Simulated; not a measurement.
Records of electronic-structure calculations.

### Stack of In2Se2 under antimonene, upper layer turned by 180° in a perpendicular field

The cell holds 6 atoms: 2 Se, 2 In and 2 Sb. Cell: a = 4.080 Å, b = 4.080 Å, c = 27.715 Å, α = 90.0°, β = 90.0°, γ = 120.0°. Regions: layer 1: In2Se2, 4 atoms (2 Se and 2 In); layer 2: antimonene, 2 atoms (2 Sb). Vacuum lies along c.

```xyz
6
Lattice="4.0800 0.0000 0.0000 -2.0400 3.5333 0.0000 0.0000 0.0000 27.7155" Properties=species:S:1:pos:R:3
Se    0.0000    2.3556    9.0000
In    0.0000    0.0000   10.2624
In    0.0000    0.0000   13.0660
Se    0.0000    2.3556   14.3378
Sb    2.0400    1.1778   17.0791
Sb    0.0000    0.0000   18.7155
```

```
method                                     : plane-wave DFT, PBE-D3(BJ), built-in PAW (and 1 further level or step)
program                                    : unnamed code
settings of one run                        : cutoff 420 eV, 12×12×1 k-mesh, smearing width 0.02585 eV, 2 layers, stack of In2Se2 under antimonene, upper layer turned by 180°, PAW set soft 2
cost                                       : 12 runs, 14 min in all on 4 threads of Intel Xeon at 2.50GHz (Skylake/Cascade Lake), shared host (the runs of this entry)
notes                                      : The program’s warnings: xc potential rough in thin density. Semilocal functionals give gaps that are too small, and excitons are not included. Spin-orbit coupling is left out, which matters for the bands of elements this heavy.
gap without field                          : 0.761 eV
ionisation energy, upper face              : 4.77 eV
electron affinity, upper face              : 4.01 eV
step between the vacuum levels             : -0.192 eV
equivalent conductor thickness, atoms held : 11.8 Å
```

The induced dipole equals that of a perfect conductor 11.75 Å thick, while the outer atoms lie 9.72 Å apart; an out-of-plane ε follows only once a thickness t is chosen, by 1 − 1/ε = 11.75 Å / t. The two faces differ: the vacuum level above lies 0.19 eV lower than the one below.

[Logs are printed without paths, hosts, clocks, repeated set-up lines and the standing remarks that a program may print on its own settings, such as how far it seeks lower states.]

[Hosts, paths, dates, database ids (printed as entryN), source tags and the programs' standing remarks are cut or masked in the printed files.]

[Maps of the electrostatic potential energy from the program leave out the sawtooth potential of an applied field or a dipole correction, so their vacuum need not be flat; planar profiles and work functions include it.]
